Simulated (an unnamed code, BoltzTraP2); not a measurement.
# Carriers in NaCuBr2 (invented, alpha-NaFeO2 type), part 4 of 4

Wanted: the gap, valleys, effective masses and constant-relaxation-time transport of NaCuBr2 (invented, alpha-NaFeO2 type).

unnamed code; DFT PBEsol, scalar-relativistic, plane waves, PAW.

So far, hole density-of-states mass at 300 K (m_e): step 8 (Boltzmann transport at constant relaxation time) 7.02.

### Step 9. BoltzTraP2

A public code on the same bands checks the own sums.

This step: DFT PBEsol, scalar-relativistic, plane waves, PAW; rigid bands, constant relaxation time (BoltzTraP2 26.3.1).

The run is started by

```sh
btp2 -vv -n 2 interpolate -m 3 -e -0.1 -E 0.1 boltztrap.boltztrap
btp2 -vv -n 2 integrate interpolation.bt2 300:801:250
```

Numbers of over 12 decimals in the logs are rounded to 6 here.

The program printed:

```text
[... loader messages cut ...]
INFO    │ successfully loaded a VASP calculation
INFO    │ Fermi energy: 0.256250
INFO    │ Number of independent second-order linear response tensors: 2
INFO    │ Nvalence (before BANDANA) = 42.0
INFO    │ BANDANA output
INFO    │ 16 0.192447 0.199078 True
INFO    │ 17 0.195163 0.203334 True
INFO    │ 18 0.200285 0.206109 True
INFO    │ 19 0.215069 0.234125 True
INFO    │ 20 0.223666 0.234125 True
INFO    │ 21 0.278372 0.369369 True
INFO    │ Nvalence (after BANDANA chops off low and high lying bands) = 10.0
INFO    │ there are 580 irreducible k points in the input
INFO    │ 1740 irreducible k points have been requested
INFO    │ 12 unique rotations
INFO    │ 20880 total k points in the sphere
INFO    │ 1857 irreducible k points have been generated
INFO    │ the interpolation took 0.662 s
INFO    │ about to save the results to <dir>
INFO    │ saving the results took 0.0599 s
INFO    │ successfully loaded a BT2 calculation
INFO    │ Fermi energy: 0.256250
INFO    │ sucessfully loaded interpolation.bt2
INFO    │ rebuilding the bands took 0.35 s
INFO    │ computing the DOS took 0.253 s
INFO    │ smoothing the DOS took 0.000486 s
INFO    │ Temperatures: [300. 550. 800.]
INFO    │ Fermi level from DFT: 0.256250
INFO    │ Refined Fermi level: 0.256289
INFO    │ Intrinsic chemical potential for each T: [0.25628871 0.25628871 0.25628871]
INFO    │ Chemical potentials: [0.2159462  0.21642082 0.21689544 0.21737005 0.21784467 0.21831929
INFO    │  ...
INFO    │ computing the FD moments took 0.054 s
INFO    │ trace output file: interpolation.trace
INFO    │ conductivity/seebeck output file: interpolation.condtens
INFO    │ Hall coefficient output file: interpolation.halltens
INFO    │ JSON output file: interpolation.btj
```

Run time: 4.6 s. Hardware: 2 threads of Arm Neoverse V2, shared host; peak memory 0.87 GiB; 4.9 s of CPU time.

Resolved: 1.6 or more steps of the interpolation mesh to the thermal or Fermi wavevector, and some 400 points in the thermal shell; interpolated between the rows of .condtens and .halltens to the stated doping; y agrees with x. Transport, by row:

| T (K) | doping (cm^-3, + holes) | mu - E_VBM (eV) | S x (uV/K) | S z (uV/K) | sigma/tau x (1/(Ω m s)) | sigma/tau z (1/(Ω m s)) | kappa_e/tau x (W/(m K s)) | kappa_e/tau z (W/(m K s)) | R_H xyz, B along z (cm³/C) | resolved by the mesh |
| --- | --- | --- | --- | --- | --- | --- | --- | --- | --- | --- |
| 300 | -1.00e21 | 2.267 | -12.7 | -19.6 | 7.05e19 | 6.17e19 | 5.11e14 | 4.58e14 | -0.00597 | yes |
| 300 | -3.00e20 | 1.784 | -25.3 | -15.6 | 2.44e19 | 2.50e19 | 2.06e14 | 1.79e14 | -0.0225 | yes |
| 300 | -1.00e20 | 1.504 | -49.6 | -41.5 | 1.04e19 | 9.70e18 | 6.80e13 | 6.80e13 | -0.0608 | no |
| 300 | -3.00e19 | 1.34 | -75.1 | -73.9 | 3.22e18 | 3.16e18 | 2.31e13 | 2.11e13 | -0.211 | no |
| 300 | -1.00e19 | 1.264 | -140.7 | -134.5 | 1.15e18 | 1.09e18 | 6.66e12 | 6.96e12 | -0.608 | no |
| 300 | -1.00e18 | 1.18 | -317.6 | -310.8 | 1.15e17 | 1.16e17 | 6.43e11 | 6.37e11 | -6.17 | no |
| 300 | 1.00e18 | 0.159 | 777.3 | 806.5 | 1.15e16 | 2.29e15 | 7.14e10 | 2.10e10 | 10 | yes |
| 300 | 1.00e19 | 0.0994 | 579.3 | 608.9 | 1.15e17 | 2.29e16 | 7.15e11 | 2.11e11 | 0.998 | yes |
| 300 | 3.00e19 | 0.0707 | 485.3 | 515.5 | 3.43e17 | 6.85e16 | 2.14e12 | 6.30e11 | 0.332 | yes |
| 300 | 1.00e20 | 0.0386 | 383.8 | 416.1 | 1.14e18 | 2.27e17 | 7.08e12 | 2.07e12 | 0.0982 | yes |
| 300 | 3.00e20 | 0.0076 | 295.2 | 332 | 3.37e18 | 6.76e17 | 2.07e13 | 5.97e12 | 0.0316 | yes |
| 300 | 1.00e21 | -0.0308 | 207.8 | 253.6 | 1.08e19 | 2.25e18 | 6.28e13 | 1.76e13 | 0.0084 | yes |
| 550 | -1.00e21 | 2.254 | -31.9 | -31.3 | 6.88e19 | 6.11e19 | 9.61e14 | 8.74e14 | -0.00612 | yes |
| 550 | -3.00e20 | 1.779 | -34.9 | -32 | 2.60e19 | 2.47e19 | 3.54e14 | 3.24e14 | -0.0211 | yes |
| 550 | -1.00e20 | 1.496 | -66.1 | -64.5 | 1.00e19 | 9.54e18 | 1.24e14 | 1.18e14 | -0.0624 | yes |
| 550 | -3.00e19 | 1.327 | -124.3 | -124.4 | 3.24e18 | 3.10e18 | 3.65e13 | 3.47e13 | -0.207 | no |
| 550 | -1.00e19 | 1.238 | -202.8 | -201.7 | 1.11e18 | 1.07e18 | 1.15e13 | 1.12e13 | -0.616 | no |
| 550 | -1.00e18 | 1.111 | -393.5 | -390.2 | 1.12e17 | 1.09e17 | 1.11e12 | 1.10e12 | -6.16 | no |
| 550 | 1.00e18 | 0.3543 | 862.1 | 909.8 | 8.79e15 | 2.39e15 | 5.64e10 | 1.96e10 | 7.7 | yes |
| 550 | 1.00e19 | 0.2451 | 663.7 | 711.5 | 8.79e16 | 2.39e16 | 5.64e11 | 1.95e11 | 0.769 | yes |
| 550 | 3.00e19 | 0.1929 | 569.1 | 616.9 | 2.63e17 | 7.16e16 | 1.69e12 | 5.85e11 | 0.256 | yes |
| 550 | 1.00e20 | 0.1354 | 465.7 | 513.5 | 8.75e17 | 2.39e17 | 5.60e12 | 1.94e12 | 0.0763 | yes |
| 550 | 3.00e20 | 0.0822 | 372 | 419.7 | 2.60e18 | 7.17e17 | 1.65e13 | 5.74e12 | 0.025 | yes |
| 550 | 1.00e21 | 0.0213 | 270.9 | 318.2 | 8.44e18 | 2.40e18 | 5.24e13 | 1.83e13 | 0.00705 | yes |
| 800 | -1.00e21 | 2.236 | -46.5 | -42.9 | 6.78e19 | 6.08e19 | 1.45e15 | 1.29e15 | -0.0062 | yes |
| 800 | -3.00e20 | 1.773 | -49.1 | -47.6 | 2.61e19 | 2.45e19 | 4.94e14 | 4.58e14 | -0.0209 | yes |
| 800 | -1.00e20 | 1.486 | -91.2 | -89.9 | 9.86e18 | 9.38e18 | 1.71e14 | 1.62e14 | -0.0627 | yes |
| 800 | -3.00e19 | 1.306 | -163.8 | -163.3 | 3.16e18 | 3.02e18 | 4.99e13 | 4.73e13 | -0.208 | no |
| 800 | -1.00e19 | 1.199 | -247.9 | -247 | 1.08e18 | 1.03e18 | 1.61e13 | 1.54e13 | -0.621 | yes |
| 800 | -1.00e18 | 1.026 | -441.2 | -439.7 | 1.09e17 | 1.05e17 | 1.60e12 | 1.53e12 | -6.19 | yes |
| 800 | 1.00e18 | 0.566 | 852.7 | 821.4 | 7.10e15 | 2.43e15 | 4.48e11 | 4.08e11 | 4.85 | yes |
| 800 | 1.00e19 | 0.4073 | 692.5 | 732.3 | 6.94e16 | 2.29e16 | 4.58e11 | 2.04e11 | 0.706 | yes |
| 800 | 3.00e19 | 0.3315 | 598.1 | 638.6 | 2.08e17 | 6.86e16 | 1.26e12 | 5.01e11 | 0.236 | yes |
| 800 | 1.00e20 | 0.2481 | 494.5 | 535 | 6.92e17 | 2.29e17 | 4.16e12 | 1.63e12 | 0.0705 | yes |
| 800 | 3.00e20 | 0.1715 | 399.9 | 440.2 | 2.06e18 | 6.86e17 | 1.24e13 | 4.84e12 | 0.0233 | yes |
| 800 | 1.00e21 | 0.0854 | 296.4 | 336.2 | 6.73e18 | 2.28e18 | 4.02e13 | 1.59e13 | 0.00676 | yes |

Where its mesh resolves the carriers it lies within 4 µV/K of the own sums, in the mean over directions.

### Step 10. Outcome

- gap: 1.204 eV, indirect
- valence-band maximum: T
- conduction-band minimum: Γ
- electron masses (mₑ): 0.239, 0.239, 0.247
- hole masses along [100], from the top branch down (mₑ): 3.51, 0.563
- hole masses along [001], from the top branch down (mₑ): 7.75, 7.75
- Seebeck coefficient at 300 K, n-type 1e19 cm⁻³ (x, y, z): -136, -136, -135 µV/K
- Seebeck coefficient at 300 K, p-type 1e19 cm⁻³ (x, y, z): 580, 580, 609 µV/K

**Reading.** NaCuBr2 (invented, alpha-NaFeO2 type) has an indirect gap of 1.20 eV at this level, from T to Γ, with conductivity masses of 0.24 mₑ (from the curvature) for electrons and 3.4 mₑ (thermal average) for holes. The conduction valley is nearly isotropic. The valence top is 2-fold degenerate, so holes have several branches whose masses depend on direction. At 1e20 cm⁻³ and 300 K the power factor over τ is larger for holes, by a factor of 10.0; equal relaxation times are assumed, which favours heavy bands. At low doping and high temperature, carriers excited across this gap cut the Seebeck coefficient and raise the Lorenz number. BoltzTraP2 and the finer own interpolation differ by 1 µV/K in the median over 8 shared points, 4 at most. Between 1e17 and 1e18 cm⁻³ the Seebeck coefficient of holes falls by 198 µV/K, the (k/e) ln 10 = 198 µV/K a decade of a non-degenerate gas. At 300 K and 1e18 cm⁻³ the holes give a Lorenz number of 2.18e-8 V²/K², against 1.86e-8 for one parabolic band: non-parabolic or further bands raise it, and so does an edge that the interpolation resolves poorly, so the value is rough. Semilocal functionals usually give gaps that are too small, and light masses that are too light along with them. Spin–orbit coupling is left out, which can shift and split bands of the heavier elements. The structure was built on a prototype and is not known to exist; its stability against other structures was not tested. An elastic constant combination is negative: this structure is mechanically unstable.

[Launcher and loader lines and one remark on files are left out of these logs.]

[Logs are printed without paths, hosts, clocks, repeated set-up lines and the standing remarks that a program may print on its own settings, such as how far it seeks lower states.]

[Hosts, paths, dates, database ids (printed as entryN), source tags and the programs' standing remarks are cut or masked in the printed files.]
